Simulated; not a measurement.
**Relaxing diamond-structure Si, size series (216 atoms)**

Wanted: the relaxed structure of diamond-structure Si, size series (216 atoms) and its electronic structure.

Calculated with an electronic-structure code; Kohn-Sham DFT, LDA, PAW (set soft_2), plane waves.

## (1) Set-up

The cell holds 216 atoms: 216 Si. Cell: a = 16.293 Å, b = 16.293 Å, c = 16.293 Å, α = 90.0°, β = 90.0°, γ = 90.0°. It derives from Si (diamond-structure), repeated 3×3×3. Diamond-structure Si (a = 5.431 Å), 3 x 3 x 3 conventional cells; every coordinate displaced by a Gaussian of 0.05 Å.

Before any run, some limits are plain. Only the Γ point is sampled, in a cell whose shortest periodic width is 16 Å.

## (2) Single point at the start

A single point comes first, to see the forces before anything moves.

Contents of input.yaml:

```yaml
crystal:
  lattice:
    - [16.293, 0.0, 0.0]
    - [0.0, 16.293, 0.0]
    - [0.0, 0.0, 16.293]
  atoms:
    - { symbol: Si, position: [0.99688, 0.99996, 0.99518] }
    - { symbol: Si, position: [0.08464, 0.08286, 0.08427] }
    - { symbol: Si, position: [0.99548, 0.16641, 0.16838] }
    - { symbol: Si, position: [0.08347, 0.24506, 0.2552] }
    - { symbol: Si, position: [0.16513, 0.00304, 0.16458] }
    - { symbol: Si, position: [0.25396, 0.08542, 0.25305] }
    - { symbol: Si, position: [0.1707, 0.16849, 0.9994] }
    - { symbol: Si, position: [0.25166, 0.24698, 0.08458] }
    - { symbol: Si, position: [0.00234, 0.00071, 0.33182] }
    - { symbol: Si, position: [0.08579, 0.08464, 0.41574] }
    - { symbol: Si, position: [0.99786, 0.16175, 0.50211] }
    - { symbol: Si, position: [0.0814, 0.25172, 0.58351] }
    - { symbol: Si, position: [0.16507, 0.00126, 0.50641] }
    - { symbol: Si, position: [0.25701, 0.08114, 0.58129] }
    - { symbol: Si, position: [0.17021, 0.16938, 0.3313] }
    - { symbol: Si, position: [0.25084, 0.25003, 0.41567] }
    - { symbol: Si, position: [0.00335, 0.00648, 0.66579] }
    - { symbol: Si, position: [0.08751, 0.08636, 0.75095] }
    - { symbol: Si, position: [0.00042, 0.16432, 0.83442] }
    - { symbol: Si, position: [0.07558, 0.24414, 0.91618] }
    - { symbol: Si, position: [0.16479, 0.99458, 0.83101] }
    - { symbol: Si, position: [0.24872, 0.08237, 0.91688] }
    - { symbol: Si, position: [0.16399, 0.16648, 0.6674] }
    - { symbol: Si, position: [0.24839, 0.25238, 0.75192] }
    - { symbol: Si, position: [0.00048, 0.33156, 0.99778] }
    - { symbol: Si, position: [0.08077, 0.41818, 0.08626] }
    - { symbol: Si, position: [0.99973, 0.50081, 0.17042] }
    - { symbol: Si, position: [0.08463, 0.58444, 0.24964] }
    - { symbol: Si, position: [0.16707, 0.33682, 0.17183] }
    - { symbol: Si, position: [0.25253, 0.41572, 0.24801] }
    - { symbol: Si, position: [0.16659, 0.49994, 0.00843] }
    - { symbol: Si, position: [0.25225, 0.5822, 0.08553] }
    [... 178 atom lines left out ...]
    - { symbol: Si, position: [0.66155, 0.83567, 0.83207] }
    - { symbol: Si, position: [0.75364, 0.91908, 0.91142] }
    - { symbol: Si, position: [0.83384, 0.67239, 0.83083] }
    - { symbol: Si, position: [0.92178, 0.75242, 0.91427] }
    - { symbol: Si, position: [0.82643, 0.83744, 0.67202] }
    - { symbol: Si, position: [0.91397, 0.91763, 0.75013] }
kpoints:
  mp_grid: { grid: [1, 1, 1] }
hamiltonian:
  xc: lda
scf:
  occupations: { method: fixed }
output:
  forces: true
  stress: true
  populations: intrinsic
  dos:
    method: { smearing: { sigma: 0.1 } }
    de: 0.1
    projected: { site_lists: { Si: [Si] } }
  eigenvalues: true
```

Run with:

```bash
> dft run input.yaml --threads 8 --pin off --max-ram 15872MiB --backend cpu --events-out ev --progress --plain --runs-dir out
```

Numbers of over 12 decimals in the logs are rounded to 6 here.

What it wrote:

```text
Engine: dft, x86_64-unknown-linux-gnu
Pseudopotentials: kind: paw
Pseudopotential: Si, paw, valence charge 4, recommended cutoff 420 eV (normal), Si.paw
[... 3 lines on functional and potentials left out ...]
Crystal: 216 atoms, lattice volume = 4325.170 Å³
Basis set: ecut = 420 eV, 84727 PW (Γ)
Bands: 648, of which v1, the nominal top of the filled ones, is band 432 counted from 1 (431 counted from 0)
Symmetry: 1 space group operations
Space group: P1 (ITA 1), of the structure as read, at distance tolerance 1.6e-4 Å
k-points: 1
[... 4 lines on functional and potentials left out ...]
Initial density: superposition of atomic densities (neutral atoms: chi_scale 0, normalization atom), corrected by the library's trained network
Initial wavefunctions: pseudopotential atomic-orbital guess
Functional: x = slater, c = lda
SCF iter   1: F=—  HF=-131453.938519 eV  |F-HF|=—  |Δ(HF+E_count)|=         —  Δρ=3.95e-3  dr2=4.50e-1  ethr=1.77e-3  ⟨swp⟩=5.0  Hψ=2395  notcnv=0  defer=204
preconditioner: auto → Resta (q_TF=auto, 2.086 Å⁻¹)  ε∞=5.5  [insulator: Δε(μ)=0.373 eV  Ē_g=7.833 eV  n_scr=690 (ndim 8)  ℏωp=16.6 eV  f_vac=0.000  ε∞_Penn≈5.5]
SCF iter   2: F=—  HF=-131453.857101 eV  |F-HF|=—  |Δ(HF+E_count)|=   8.14e-2  Δρ=2.19e-3  dr2=1.38e-1  ethr=5.20e-5  ⟨swp⟩=1.0  Hψ=746  notcnv=0  defer=204
SCF iter   3: F=—  HF=-131453.818799 eV  |F-HF|=—  |Δ(HF+E_count)|=   3.83e-2  Δρ=1.56e-4  dr2=1.75e-3  ethr=1.60e-5  ⟨swp⟩=3.0  Hψ=878  notcnv=0  defer=214
SCF iter   4: F=—  HF=-131453.818589 eV  |F-HF|=—  |Δ(HF+E_count)|=   2.10e-4  Δρ=5.12e-5  dr2=2.14e-4  ethr=2.03e-7  ⟨swp⟩=2.0  Hψ=625  notcnv=0  defer=204
SCF iter   5: F=—  HF=-131453.818662 eV  |F-HF|=—  |Δ(HF+E_count)|=   7.26e-5  Δρ=1.40e-5  dr2=4.72e-5  ethr=2.47e-8  ⟨swp⟩=2.0  Hψ=667  notcnv=0  defer=204
SCF iter   6: F=—  HF=-131453.818977 eV  |F-HF|=—  |Δ(HF+E_count)|=   3.16e-4  Δρ=5.88e-6  dr2=2.82e-6  ethr=5.46e-9  ⟨swp⟩=2.0  Hψ=607  notcnv=0  defer=204
SCF iter   7: F=—  HF=-131453.818977 eV  |F-HF|=—  |Δ(HF+E_count)|=   9.27e-8  Δρ=1.75e-6  dr2=3.22e-7  ethr=3.27e-10  ⟨swp⟩=2.0  Hψ=684  notcnv=0  defer=204
SCF iter   8: F=-131453.818977 eV  HF=-131453.818977 eV  |F-HF|=1.62e-8  |Δ(HF+E_count)|=   2.47e-8  Δρ=5.15e-7  dr2=3.00e-8  ethr=1.16e-11  ⟨swp⟩=16.0  Hψ=4300  notcnv=0
SCF 1 converged in 8 iterations: F = -131453.818977 eV  dr2 = 3.00e-8
  greatest PAW one-centre occupation: 0.646 electrons in one spin orbital (limit 2), on the Si atom at site 98 (counted from 0), in its partial waves of l = 0
SCF converged after 8 iterations
Free energy (F): -131453.818977 eV
Harris-Foulkes:  -131453.818977 eV  (|F-HF|=1.62e-8)
Internal energy: -131453.818977 eV  (E = F + TS)
E sigma→0 (E₀):  -131453.818977 eV
Fermi energy:    6.191659 eV
--- Per-component energies (eV) ---
  E_band       = 848.088545
  E_kinetic    = 8763.875037
  E_local      = -6222.368408  (includes V_loc(G=0)·N_el)
  E_nonlocal   = 5844.601572
  E_hartree    = 1636.671876
  E_xc         = -11841.660722
  E_vxc        = -10184.836438  (∫ρ·V_xc dr)
  E_paw        = -105011.941093  (= ΣΔE_a)
  E_vpaw       = -626.532495  (= ΣTr[D̂ρ^β])
  E_aug_tail   = 0.001217  (compensation charges beyond the density's cutoff)
  E_ewald      = -24641.213893
  E_core_change = 18.215436  (= ΣΔE_core)
  E_smearing   = -0.000000  (= −TS)
  E_closure    = 0.000000  (closes the sum)
  Σ components = -131453.818977   (vs F -131453.818977, Δ=0.00e0)
--- Forces (eV/Å), atoms counted from 1 ---
  atom   1  Si     1.07776865     0.10588073     0.63681709
  atom   2  Si    -0.75129935     0.54214514    -0.79638869
  atom   3  Si     1.93735057     0.38807954    -0.85175511
  atom   4  Si    -0.66821798     1.24974564    -0.92967765
  atom   5  Si     1.11928613    -0.69964219     0.67189583
  atom   6  Si    -0.73822579     0.05047104    -1.23365151
  atom   7  Si    -1.12228225    -0.41529189     0.03714956
  atom   8  Si    -0.68050373     1.03801541     0.26056507
  atom   9  Si    -0.78704971     0.09316137     0.30599116
  atom  10  Si     0.09199102    -0.12570561     0.27862617
  atom  11  Si     0.80849089     0.65939110    -0.31438236
  atom  12  Si     0.14530277    -0.14964152    -0.41613126
  atom  13  Si     0.16829564    -0.51609233    -0.96669247
  atom  14  Si    -1.74243275    -0.00336487     1.20313276
[...]
atom 215  Si     1.45405887    -0.67904004    -0.84848358
  atom 216  Si     0.98289170     0.33789538    -0.58789236
  max |Σ_I F_I| component: 9.71e-5 eV/Å
--- Stress (GPa, compression-positive) ---
       -0.832563       0.131271      -0.446905
        0.131271      -0.784998      -0.535502
       -0.446905      -0.535502      -0.799242
  P = ⅓ Tr σ = -0.8056 GPa (-8.056 kbar)
--- Band table (eV) ---
  k-point 0: bands = ["-5.9475", "-5.5254", "-5.5119", "-5.4754", [... 632 levels ...], "10.0258", "10.0343", "10.0427", "10.0516", "10.0558", "10.0615", "10.0746", "10.0769", "10.0800", "10.0879", "10.0909", "10.1041"]
--- intrinsic populations: 216 sites ---
  site symbol       q [e]
     0     Si      4.0071
     1     Si      4.0145
     2     Si      3.9972
[...]
215     Si      4.0005
  spilling = 0.000000 (of n_electrons = 864.000000)
```

It took 24 s on 8 threads of AMD EPYC 9R45, shared host; peak memory 6.2 GiB.

The run gave:

* free energy: -131453.8190 eV
* free energy per atom: -608.5825 eV/atom
* SCF cycles: 8
* pressure: -0.8056 GPa
* r.m.s. force component: 0.7861 eV/Å
* longest force: 3.151 eV/Å
* Fermi energy: 6.192 eV
* gap (highest filled to lowest empty level): 0.3539 eV

The r.m.s. force component of 0.79 eV/Å and the pressure of -0.81 GPa set the starting point.

Length of the force by element:

```
element  coordination  atoms  mean length of the force (eV/Å)  spread  least  most
     Si           all    216                             1.26   0.526  0.095  3.15
```

## (3) Cell and atoms relaxed

The cell is relaxed with the atoms, since the starting lattice needn't suit this functional.

input.yaml, the sections that differ from step 2:

```yaml
output:
  forces: true
relax:
  f_tol: 0.05
  max_steps: 189
  cell: {}
# crystal, kpoints, hamiltonian, scf: as in step 2
```

What it wrote:

```text
[...]
Crystal: 216 atoms, lattice volume = 4325.170 Å³
Basis set: ecut = 420 eV, 84727 PW (Γ)
Bands: 648, of which v1, the nominal top of the filled ones, is band 432 counted from 1 (431 counted from 0)
Symmetry: 1 space group operations
[...]
k-points: 1
[...]
SCF iter   1: F=—  HF=-131453.938222 eV  |F-HF|=—  |Δ(HF+E_count)|=         —  Δρ=3.95e-3  dr2=4.50e-1  ethr=1.77e-3  ⟨swp⟩=5.0  Hψ=2215  notcnv=0  defer=204
[...]
SCF iter   3: F=—  HF=-131453.818843 eV  |F-HF|=—  |Δ(HF+E_count)|=   3.77e-2  Δρ=1.55e-4  dr2=1.57e-3  ethr=1.60e-5  ⟨swp⟩=3.0  Hψ=878  notcnv=0  defer=134
automatic band count: iteration 3 solves 568 bands in place of 648: the levels show a gap, and the empty bands left out lie too high to hold charge; the band table lists the bands solved (type scf.n_extra_bands for more)
SCF iter   4: F=—  HF=-131453.818668 eV  |F-HF|=—  |Δ(HF+E_count)|=   1.75e-4  Δρ=4.87e-5  dr2=2.07e-4  ethr=1.81e-7  ⟨swp⟩=2.0  Hψ=615  notcnv=0  defer=129
[...]
SCF iter   8: F=-131453.818977 eV  HF=-131453.818977 eV  |F-HF|=1.12e-8  |Δ(HF+E_count)|=   1.57e-8  Δρ=4.31e-7  dr2=2.10e-8  ethr=1.16e-11  ⟨swp⟩=4.0  Hψ=1520  notcnv=0
SCF 1 converged in 8 iterations: F = -131453.818977 eV  dr2 = 2.10e-8
[...]
relax step   1: F+E_penalty+E_count = -131453.81897730 eV  Δ(F+E_penalty+E_count) = +0.000e0 eV  max|allowed force component| = 2.352e0 eV/Å  Δτ_max = 0.0000 Å  P = -0.806 GPa  Ω = 4325.170 Å³  (8 SCF iters, dr2 threshold 1.00e-7 eV, accepted)
[...]
relax step   2: F+E_penalty+E_count = -131463.81636148 eV  Δ(F+E_penalty+E_count) = -9.997e0 eV  max|allowed force component| = 6.877e-1 eV/Å  Δτ_max = 0.1696 Å  P = +0.315 GPa  Ω = 4249.530 Å³  energy of the carried Pulay correction = +2.017e-2 eV  (6 SCF iters, dr2 threshold 2.16e-5 eV, accepted)
[...]
relax step   3: F+E_penalty+E_count = -131464.54219319 eV  Δ(F+E_penalty+E_count) = -7.258e-1 eV  max|allowed force component| = 1.423e-2 eV/Å  Δτ_max = 0.0723 Å  P = -0.026 GPa  Ω = 4262.878 Å³  energy of the carried Pulay correction = +1.659e-2 eV  (5 SCF iters, dr2 threshold 2.16e-5 eV, accepted)
relax step   4: F+E_penalty+E_count = -131464.52767602 eV  Δ(F+E_penalty+E_count) = +1.452e-2 eV  max|allowed force component| = 1.431e-2 eV/Å  Δτ_max = 0.0000 Å  P = -0.031 GPa  Ω = 4262.878 Å³  stress off target by 5.38e-2 GPa  SCF on the basis re-selected at this cell (its energy is not comparable with the rows above)  (5 SCF iters)
[...]
relax step   5: F+E_penalty+E_count = -131464.52924515 eV  Δ(F+E_penalty+E_count) = -1.569e-3 eV  max|allowed force component| = 1.192e-3 eV/Å  Δτ_max = 0.0040 Å  P = -0.000 GPa  Ω = 4261.534 Å³  energy of the carried Pulay correction = +3.639e-4 eV  (6 SCF iters, dr2 threshold 7.25e-9 eV, accepted)
[...]
relax step   6: F+E_penalty+E_count = -131464.52299609 eV  Δ(F+E_penalty+E_count) = +6.249e-3 eV  max|allowed force component| = 1.204e-3 eV/Å  Δτ_max = 0.0000 Å  P = -0.001 GPa  Ω = 4261.534 Å³  stress off target by 1.68e-3 GPa  SCF on the basis re-selected at this cell (its energy is not comparable with the rows above)  (3 SCF iters)
[...]
SCF converged after 3 iterations
Free energy (F): -131464.522996 eV
[...]
Internal energy: -131464.522996 eV  (E = F + TS)
E sigma→0 (E₀):  -131464.522996 eV
Fermi energy:    6.216544 eV
[...]
--- Forces (eV/Å), atoms counted from 1 ---
  atom   1  Si    -0.00001424    -0.00025124    -0.00043679
  atom   2  Si    -0.00077166    -0.00008157    -0.00039590
  atom   3  Si    -0.00002391    -0.00003187    -0.00000485
  atom   4  Si     0.00002668    -0.00021444    -0.00068360
  atom   5  Si     0.00024248     0.00035818    -0.00004753
  atom   6  Si    -0.00021154     0.00014413    -0.00024768
  atom   7  Si    -0.00023928     0.00032759    -0.00019348
  atom   8  Si    -0.00013991     0.00010743     0.00004242
  atom   9  Si     0.00000539     0.00009696     0.00025796
  atom  10  Si    -0.00052889     0.00007066    -0.00033563
  atom  11  Si    -0.00040363    -0.00019107     0.00032040
  atom  12  Si     0.00001484     0.00022775    -0.00044900
  atom  13  Si    -0.00023954     0.00009774    -0.00001535
  atom  14  Si    -0.00028930     0.00037936     0.00007534
[...]
atom 215  Si     0.00083976     0.00003789    -0.00017841
  atom 216  Si    -0.00007058    -0.00040827     0.00044586
  max |Σ_I F_I| component: 4.52e-5 eV/Å
--- Stress (GPa, compression-positive) ---
       -0.000985       0.000113      -0.000286
        0.000113      -0.001472      -0.000442
       -0.000286      -0.000442      -0.000761
  P = ⅓ Tr σ = -0.0011 GPa (-0.011 kbar)
--- Relaxed structure (4 steps of the walk, 4 accepted, 2 SCFs on fresh bases) ---
  F+E_penalty+E_count = -131464.52299609 eV   max|allowed force component| = 1.204e-3 eV/Å   (the final SCF, on the basis selected at the relaxed cell)
  cell:  # Å, volume = 4261.5340 Å³
    - [16.212684, -1.4540597066229634e-5, 2.733511405476419e-5]
    - [-1.4540597066229634e-5, 16.212766, 3.982450886868736e-5]
    - [2.733511405476419e-5, 3.982450886868736e-5, 16.212647]
  atoms:
    - { symbol: Si, position: [0.999962, 0.999996, 1.000009] }
    - { symbol: Si, position: [0.083309, 0.083320, 0.083340] }
    - { symbol: Si, position: [0.999980, 0.166668, 0.166664] }
    - { symbol: Si, position: [0.083304, 0.249993, 0.250015] }
[...]
- { symbol: Si, position: [0.916624, 0.916667, 0.749987] }
```

It took 58 s on 8 threads; peak memory 5.8 GiB; 7.1 min of CPU time.

Relaxation path:

| step | energy less that of the first step (eV) | largest force component (eV/Å) | pressure (GPa) | volume (Å³) |
| --- | --- | --- | --- | --- |
| 1 | 0.0000 | 2.3523 | -0.81 | 4325.17 |
| 2 | -9.9974 | 0.6877 | 0.32 | 4249.53 |
| 3 | -10.7232 | 0.0142 | -0.03 | 4262.88 |
| 4* | -10.7087 | 0.0143 | -0.03 | 4262.88 |
| 5 | -10.7103 | 0.0012 | 0.00 | 4261.53 |
| 6* | -10.7040 | 0.0012 | 0.00 | 4261.53 |

Relaxation steps marked * repeat the geometry before them on a plane-wave basis chosen anew for their cell, so energy and pressure can jump there.

```csv
cell as run,before,after,change
a (Å),16.293,16.213,-0.5 %
b (Å),16.293,16.213,-0.5 %
c (Å),16.293,16.213,-0.5 %
volume (Å³/atom),20.02,19.73,-1.5 %
```

The atoms that moved most (Å, as changes of fractional coordinates times the final cell):

```
 atom      dx      dy      dz  length
Si184   0.046  -0.005   0.167   0.173
Si153  -0.037   0.153  -0.052   0.166
Si186   0.133   0.077  -0.060   0.165
 Si35   0.090   0.067  -0.118   0.163
Si182   0.117  -0.043   0.099   0.159
 Si20   0.125   0.095   0.008   0.157
Si215   0.111  -0.067  -0.087   0.156
Si108  -0.111  -0.099  -0.015   0.149
```

The relaxation changed the energy by -49.6 meV/atom, and atoms moved by 0.086 Å r.m.s., 0.17 Å at most.

## (4) Local order after relaxation

Bonds before and after, by the cutoffs listed below:

```
 pair  bonds before  bonds after  mean before (Å)  mean after (Å)  spread before (Å)  spread after (Å)
Si-Si           432          432            2.354           2.340              0.070             0.000
```

Density 2.36 g/cm³, 19.73 Å³ an atom.

Pair distribution function in bins of 0.2 Å:

```
r (Å)  total
 2.30   5.80
 2.50   0.00
 2.70   0.00
 2.90   0.00
 3.10   0.00
 3.30   0.00
 3.50   0.00
 3.70   0.00
 3.90   6.45
 4.10   0.00
 4.30   0.00
 4.50   4.71
 4.70   0.00
 4.90   0.00
 5.10   0.00
 5.30   0.00
 5.50   1.60
 5.70   0.00
 5.90   2.73
 6.10   0.00
 6.30   0.00
 6.50   0.00
 6.70   4.29
 6.90   0.00
 7.10   2.54
 7.30   0.00
 7.50   0.00
 7.70   1.62
```

Bonds by pair of elements; cutoffs follow the first minimum of g(r), held within bounds set by covalent radii, and pairs that aren't listed don't count as bonded:

```csv
pair A-B,cutoff (Å),bonds,mean length (Å),spread (Å),shortest (Å),B about A,A about B
Si-Si,2.73,432,2.34,0,2.34,4,4
```

How many atoms have how many bonded neighbours:

```csv
element,mean,4
Si,4,216
```

Bond angles (no mean is given where the spread exceeds 20°):

```
   angle  count  mean (°)  spread (°)
Si-Si-Si   1296       110           0
```

Rings of the network by King's shortest-path rule, up to 12 atoms, one path for each pair of neighbours; H, halogens, alkali and alkaline-earth atoms are left out, and the last column divides by all other atoms, bonded or not:

```
ring size (atoms)  rings  per network atom
                6    430              1.99
```

With the cutoffs above, all Si atoms have 4 bonded neighbours. All rings counted have 6 atoms.

[end of part 1 of 2]

[Logs are printed without paths, hosts, clocks, repeated set-up lines and the standing remarks that a program may print on its own settings, such as how far it seeks lower states.]

[Hosts, paths, dates, database ids (printed as entryN), source tags and the programs' standing remarks are cut or masked in the printed files.]
